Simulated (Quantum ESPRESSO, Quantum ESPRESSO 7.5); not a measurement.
# SrTiO3(001), SrO on both faces: a series in the number of cells

Aim: how the results for SrTiO3(001), SrO on both faces change with the number of cells.

Program: Quantum ESPRESSO 7.5. Level of theory: plane-wave DFT, PBE, GBRV ultrasoft pseudopotentials. Results are calculated unless marked as measured.

### Step 1. Starting point

Symmetry: Pm-3m, No. 221, cubic system. The conventional cell has a = 3.940 Å, b = 3.940 Å, c = 3.940 Å, α = 90.00°, β = 90.00°, γ = 90.00°. Sr has 12 O at 2.79 Å nearest. O has 2 Ti at 1.97 Å and 4 Sr at 2.79 Å nearest. Nearest to Ti lie 6 O at 1.97 Å. Farther neighbours and most contacts between anions are not listed.

Set-up: Free-standing symmetric slabs with 16 Å of vacuum in the starting cell; all atoms relax without a field to tight forces. A sawtooth field of 0.1 V/Å with dipole correction is then applied with the ions held (f1) and with the ions free (r1). Fixed occupations. The slabs take the lattice constants of the bulk relaxed by the same program.

### Step 2. Relaxing cell and ions of the reference

The bulk crystal is relaxed in cell and atoms; the members are built on its lattice constants.

Contents of ref.vc.in:

```
&control
  prefix = 'ref.vc'
  outdir = './out'
  pseudo_dir = './pseudo'
  nstep = 40
  forc_conv_thr = 0.0003
  calculation = 'vc-relax'
/
&system
  ibrav = 0
  nat = 5
  ntyp = 3
  ecutwfc = 50
  ecutrho = 250
  occupations = 'smearing'
  smearing = 'fd'
  degauss = 0.002
/
&electrons
  conv_thr = 1e-09
  mixing_beta = 0.4
  electron_maxstep = 120
/
&ions
/
&cell
  press_conv_thr = 0.3
/
ATOMIC_SPECIES
  Sr  87.6200  sr_pbe_v1.uspp.F.UPF
  O   15.9990  o_pbe_v1.2.uspp.F.UPF
  Ti  47.8670  ti_pbe_v1.4.uspp.F.UPF
CELL_PARAMETERS angstrom
  3.94000000000000 0.00000000000000 0.00000000000000
  0.00000000000000 3.94000000000000 0.00000000000000
  0.00000000000000 0.00000000000000 3.94000000000000
ATOMIC_POSITIONS crystal
  Sr  0.000000000000 0.000000000000 0.000000000000
  O   0.500000000000 0.500000000000 0.000000000000
  Ti  0.500000000000 0.500000000000 0.500000000000
  O   0.500000000000 0.000000000000 0.500000000000
  O   0.000000000000 0.500000000000 0.500000000000
K_POINTS automatic
  6 6 6 0 0 0
```

Started as:

```console
OMP_NUM_THREADS=1 mpirun -n 8 pw.x -nk 8 -in ref.vc.in > ref.vc.out
```

Log:

```text
Program PWSCF v.7.5 starts
[citation notice left out]

     Parallel version (MPI & OpenMP), running on       8 processor cores
     Number of MPI processes:                 8
     Threads/MPI process:                     1

     MPI processes distributed on     1 nodes
[...]
Current dimensions of program PWSCF are:
     Max number of different atomic species (ntypx) = 10
     Max number of k-points (npk) =  40000
     Max angular momentum in pseudopotentials (lmaxx) =  4
     Message from routine setup:
     using ibrav=0 with symmetry is DISCOURAGED, use correct ibrav instead

     K-points division:     npool     =       8
     Subspace diagonalization in iterative solution of the eigenvalue problem:
     a serial algorithm will be used

     G-vector sticks info
     --------------------
     sticks:   dense  smooth     PW     G-vecs:    dense   smooth      PW
     Sum        1101     877    277                27609    19597    3287

     Using Slab Decomposition

     bravais-lattice index     =            0
     lattice parameter (alat)  =       7.4455  a.u.
     unit-cell volume          =     412.7483 (a.u.)^3
     number of atoms/cell      =            5
     number of atomic types    =            3
     number of electrons       =        40.00
     number of Kohn-Sham states=           24
     kinetic-energy cutoff     =      50.0000  Ry
     charge density cutoff     =     250.0000  Ry
     scf convergence threshold =      1.0E-09
     mixing beta               =       0.4000
     number of iterations used =            8  plain     mixing
     energy convergence thresh.=      1.0E-04
     force convergence thresh. =      3.0E-04
     press convergence thresh. =      3.0E-01
     Exchange-correlation=  SLA  PW   PBX  PBC
                           (   1   4   3   4   0   0   0)
     nstep                     =           40

     celldm(1)=   7.445521  celldm(2)=   0.000000  celldm(3)=   0.000000
     celldm(4)=   0.000000  celldm(5)=   0.000000  celldm(6)=   0.000000

     crystal axes: (cart. coord. in units of alat)
               a(1) = (   1.000000   0.000000   0.000000 )
               a(2) = (   0.000000   1.000000   0.000000 )
               a(3) = (   0.000000   0.000000   1.000000 )

     reciprocal axes: (cart. coord. in units 2 pi/alat)
               b(1) = (  1.000000  0.000000  0.000000 )
               b(2) = (  0.000000  1.000000  0.000000 )
               b(3) = (  0.000000  0.000000  1.000000 )

     PseudoPot. # 1 for Sr read from file:
     ./pseudo/sr_pbe_v1.uspp.F.UPF
     Pseudo is Ultrasoft + core correction, Zval = 10.0
     Generated by new atomic code, or converted to UPF format
     Using radial grid of  883 points,  6 beta functions with:
                l(1) =   0
                l(2) =   0
                l(3) =   1
                l(4) =   1
                l(5) =   2
                l(6) =   2
     Q(r) pseudized with  6 coefficients,  rinner =    1.400   1.400   1.400
                                                       1.400   1.400

     PseudoPot. # 2 for O  read from file:
     ./pseudo/o_pbe_v1.2.uspp.F.UPF
     Pseudo is Ultrasoft + core correction, Zval =  6.0
     Generated by new atomic code, or converted to UPF format
     Using radial grid of  737 points,  5 beta functions with:
                l(1) =   0
                l(2) =   0
                l(3) =   1
                l(4) =   1
                l(5) =   2
     Q(r) pseudized with  8 coefficients,  rinner =    0.900   0.900   0.900
                                                       0.900   0.900

     PseudoPot. # 3 for Ti read from file:
     ./pseudo/ti_pbe_v1.4.uspp.F.UPF
     Pseudo is Ultrasoft + core correction, Zval = 12.0
     Generated by new atomic code, or converted to UPF format
     Using radial grid of  851 points,  6 beta functions with:
                l(1) =   0
                l(2) =   0
                l(3) =   1
                l(4) =   1
                l(5) =   2
                l(6) =   2
     Q(r) pseudized with  6 coefficients,  rinner =    1.000   1.000   1.000
                                                       1.000   1.000

     atomic species   valence    mass     pseudopotential
     Sr               10.00    87.62000     Sr( 1.00)
     O                 6.00    15.99900     O ( 1.00)
     Ti               12.00    47.86700     Ti( 1.00)

     48 Sym. Ops., with inversion, found

   Cartesian axes

     site n.     atom                  positions (alat units)
         1        Sr     tau(   1) = (   0.0000000   0.0000000   0.0000000  )
         2        O      tau(   2) = (   0.5000000   0.5000000   0.0000000  )
         3        Ti     tau(   3) = (   0.5000000   0.5000000   0.5000000  )
         4        O      tau(   4) = (   0.5000000   0.0000000   0.5000000  )
         5        O      tau(   5) = (   0.0000000   0.5000000   0.5000000  )

     number of k points=    20  Fermi-Dirac smearing, width (Ry)=  0.0020
                       cart. coord. in units 2pi/alat
        k(    1) = (   0.0000000   0.0000000   0.0000000), wk =   0.0092593
        k(    2) = (   0.0000000   0.0000000   0.1666667), wk =   0.0555556
        k(    3) = (   0.0000000   0.0000000   0.3333333), wk =   0.0555556
        k(    4) = (   0.0000000   0.0000000  -0.5000000), wk =   0.0277778
        k(    5) = (   0.0000000   0.1666667   0.1666667), wk =   0.1111111
        k(    6) = (   0.0000000   0.1666667   0.3333333), wk =   0.2222222
        k(    7) = (   0.0000000   0.1666667  -0.5000000), wk =   0.1111111
        k(    8) = (   0.0000000   0.3333333   0.3333333), wk =   0.1111111
        k(    9) = (   0.0000000   0.3333333  -0.5000000), wk =   0.1111111
        k(   10) = (   0.0000000  -0.5000000  -0.5000000), wk =   0.0277778
[...]
k(   20) = (  -0.5000000  -0.5000000  -0.5000000), wk =   0.0092593

     Dense  grid:    27609 G-vectors     FFT dimensions: (  40,  40,  40)

     Smooth grid:    19597 G-vectors     FFT dimensions: (  36,  36,  36)

     Estimated max dynamical RAM per process >      42.31 MB

     Estimated total dynamical RAM >     291.33 MB

     Check: negative core charge=   -0.000006

     Initial potential from superposition of free atoms

     starting charge      38.9663, renormalised to      40.0000

     negative rho (up, down):  6.613E-02 0.000E+00
     Starting wfcs are   35 randomized atomic wfcs

     total cpu time spent up to now is        2.0 secs

     per-process dynamical memory:    40.9 Mb

     Self-consistent Calculation

[...]
l(3) =   1
                l(4) =   1
                l(5) =   2
                l(6) =   2
     Q(r) pseudized with  6 coefficients,  rinner =    1.400   1.400   1.400
                                                       1.400   1.400

     PseudoPot. # 2 for O  read from file:
     ./pseudo/o_pbe_v1.2.uspp.F.UPF
     Pseudo is Ultrasoft + core correction, Zval =  6.0
     Generated by new atomic code, or converted to UPF format
     Using radial grid of  737 points,  5 beta functions with:
                l(1) =   0
                l(2) =   0
                l(3) =   1
                l(4) =   1
                l(5) =   2
     Q(r) pseudized with  8 coefficients,  rinner =    0.900   0.900   0.900
                                                       0.900   0.900

     PseudoPot. # 3 for Ti read from file:
     ./pseudo/ti_pbe_v1.4.uspp.F.UPF
     Pseudo is Ultrasoft + core correction, Zval = 12.0
     Generated by new atomic code, or converted to UPF format
     Using radial grid of  851 points,  6 beta functions with:
                l(1) =   0
                l(2) =   0
                l(3) =   1
                l(4) =   1
                l(5) =   2
                l(6) =   2
     Q(r) pseudized with  6 coefficients,  rinner =    1.000   1.000   1.000
                                                       1.000   1.000

     atomic species   valence    mass     pseudopotential
     Sr               10.00    87.62000     Sr( 1.00)
     O                 6.00    15.99900     O ( 1.00)
     Ti               12.00    47.86700     Ti( 1.00)

     48 Sym. Ops., with inversion, found

   Cartesian axes

     site n.     atom                  positions (alat units)
         1        Sr     tau(   1) = (   0.0000000   0.0000000   0.0000000  )
         2        O      tau(   2) = (   0.4995983   0.4995983   0.0000000  )
         3        Ti     tau(   3) = (   0.4995983   0.4995983   0.4995983  )
         4        O      tau(   4) = (   0.4995983   0.0000000   0.4995983  )
         5        O      tau(   5) = (   0.0000000   0.4995983   0.4995983  )

     number of k points=    20  Fermi-Dirac smearing, width (Ry)=  0.0020
                       cart. coord. in units 2pi/alat
        k(    1) = (   0.0000000   0.0000000   0.0000000), wk =   0.0092593
        k(    2) = (   0.0000000   0.0000000   0.1668007), wk =   0.0555556
        k(    3) = (   0.0000000   0.0000000   0.3336014), wk =   0.0555556
        k(    4) = (   0.0000000   0.0000000  -0.5004020), wk =   0.0277778
        k(    5) = (   0.0000000   0.1668007   0.1668007), wk =   0.1111111
        k(    6) = (   0.0000000   0.1668007   0.3336014), wk =   0.2222222
        k(    7) = (   0.0000000   0.1668007  -0.5004020), wk =   0.1111111
        k(    8) = (   0.0000000   0.3336014   0.3336014), wk =   0.1111111
        k(    9) = (   0.0000000   0.3336014  -0.5004020), wk =   0.1111111
        k(   10) = (   0.0000000  -0.5004020  -0.5004020), wk =   0.0277778
[...]
k(   20) = (  -0.5004020  -0.5004020  -0.5004020), wk =   0.0092593

     Dense  grid:    27609 G-vectors     FFT dimensions: (  40,  40,  40)

     Smooth grid:    19597 G-vectors     FFT dimensions: (  36,  36,  36)

     Estimated max dynamical RAM per process >      42.93 MB

     Estimated total dynamical RAM >     296.26 MB

     Check: negative core charge=   -0.000006

     Initial potential from superposition of free atoms

     starting charge      38.9663, renormalised to      40.0000

     negative rho (up, down):  6.619E-02 0.000E+00
     Starting wfcs are   35 randomized atomic wfcs

     total cpu time spent up to now is       18.3 secs

     per-process dynamical memory:    43.5 Mb

     Self-consistent Calculation

     iteration #  1     ecut=    50.00 Ry     beta= 0.40
     Davidson diagonalization with overlap
     ethr =  1.00E-06,  avg # of iterations =  8.5

     negative rho (up, down):  6.525E-02 0.000E+00

     total cpu time spent up to now is       19.5 secs

     total energy              =    -286.77132853 Ry
     estimated scf accuracy    <       0.93672496 Ry

[...]
iteration # 15     ecut=    50.00 Ry     beta= 0.40
[...]
negative rho (up, down):  6.732E-02 0.000E+00

[...]
End of self-consistent calculation

          k = 0.0000 0.0000 0.0000 (  2517 PWs)   bands (ev):

   -46.7910 -23.0757 -23.0386 -23.0386 -23.0386  -7.5743  -6.6053  -6.6053
    -5.0626  -5.0626  -5.0626   6.9242   6.9242   6.9242   8.5876   8.5876
     8.5876   9.3585   9.3585   9.3585  11.5616  11.5616  11.5616  13.9037

          k = 0.0000 0.0000 0.1668 (  2473 PWs)   bands (ev):

   -46.7908 -23.1142 -23.0379 -23.0379 -23.0101  -7.5907  -6.6063  -6.5962
    -5.0518  -5.0518  -4.8941   6.5848   6.9127   6.9127   8.2615   8.2615
     8.3708   8.6259   9.2145   9.2145  11.5989  12.1096  12.1096  13.9073

          k = 0.0000 0.0000 0.3336 (  2457 PWs)   bands (ev):

   -46.7903 -23.1617 -23.0366 -23.0366 -22.9825  -7.7046  -6.5778  -6.4486
    -5.0302  -5.0302  -4.6198   5.8642   6.9090   6.9090   7.6508   7.7001
     7.7001   7.9900   9.0548   9.0548  11.6759  12.9994  12.9994  13.9123

          k = 0.0000 0.0000-0.5004 (  2416 PWs)   bands (ev):

   -46.7901 -23.1817 -23.0359 -23.0359 -22.9723  -7.7807  -6.5686  -6.3204
    -5.0193  -5.0193  -4.5040   5.4838   6.9337   6.9337   7.2969   7.4337
     7.4337   7.8197   8.9952   8.9952  11.7158  13.4015  13.4015  13.9144

          k = 0.0000 0.1668 0.1668 (  2464 PWs)   bands (ev):

   -46.7905 -23.1226 -23.0534 -23.0373 -22.9960  -7.5579  -6.6533  -6.5711
    -5.0406  -4.9573  -4.8484   6.3975   6.7413   6.9040   7.5945   8.0290
     8.4527   8.5729   8.9037   8.9904  12.0725  12.1903  12.3902  14.2574

          k = 0.0000 0.1668 0.3336 (  2444 PWs)   bands (ev):

   -46.7901 -23.1506 -23.0553 -23.0359 -22.9854  -7.5867  -6.6064  -6.5036
    -5.0180  -4.9201  -4.6534   5.8187   6.4990   6.8780   6.9068   7.5604
     7.9068   8.5291   8.7474   8.7782  12.1764  13.0088  13.0694  14.3667

[...]
the Fermi energy is    10.5998 ev

!    total energy              =    -287.01486231 Ry
     estimated scf accuracy    <          3.5E-12 Ry
     smearing contrib. (-TS)   =      -0.00000000 Ry
     internal energy E=F+TS    =    -287.01486231 Ry

     The total energy is F=E-TS. E is the sum of the following terms:
     one-electron contribution =     -79.38473213 Ry
     hartree contribution      =      61.57552400 Ry
     xc contribution           =     -58.41726027 Ry
     ewald contribution        =    -210.78839390 Ry

     convergence has been achieved in  15 iterations

     negative rho (up, down):  6.732E-02 0.000E+00

     Forces acting on atoms (cartesian axes, Ry/au):

     atom    1 type  1   force =     0.00000000    0.00000000    0.00000000
     atom    2 type  2   force =     0.00000000    0.00000000    0.00000000
     atom    3 type  3   force =     0.00000000    0.00000000    0.00000000
     atom    4 type  2   force =     0.00000000    0.00000000    0.00000000
     atom    5 type  2   force =     0.00000000    0.00000000    0.00000000

     Total force =     0.000000     Total SCF correction =     0.000000

     Computing stress (Cartesian axis) and pressure

     negative rho (up, down):  6.732E-02 0.000E+00
          total   stress  (Ry/bohr**3)                   (kbar)     P=        0.00
   0.00000003   0.00000000   0.00000000            0.00        0.00        0.00
   0.00000000   0.00000003   0.00000000            0.00        0.00        0.00
   0.00000000   0.00000000   0.00000003            0.00        0.00        0.00

[...]
=------------------------------------------------------------------------------=
   JOB DONE.
=------------------------------------------------------------------------------=
```

The job ended after 29 s (8 MPI ranks of Arm Neoverse N1, shared host; peak memory 0.63 GiB; 3.8 min of CPU time).

Little changed from the start: no atom moved by 0.005 Å and no cell edge by 0.1 %.

 The last row is no step: it is a fresh SCF in the final cell with a new plane-wave basis, +0 meV from the row before.

This step gave:

- free energy: -3905.0361 eV
- Fermi energy: 10.60 eV

(Part 1 of 16 ends here.)

[Logs are printed without paths, hosts, clocks, repeated set-up lines and the standing remarks that a program may print on its own settings, such as how far it seeks lower states.]

[Hosts, paths, dates, database ids (printed as entryN), source tags and the programs' standing remarks are cut or masked in the printed files.]

[Maps of the electrostatic potential energy from the unnamed code leave out the sawtooth potential of an applied field or a dipole correction, so their vacuum need not be flat; planar profiles and work functions include it.]
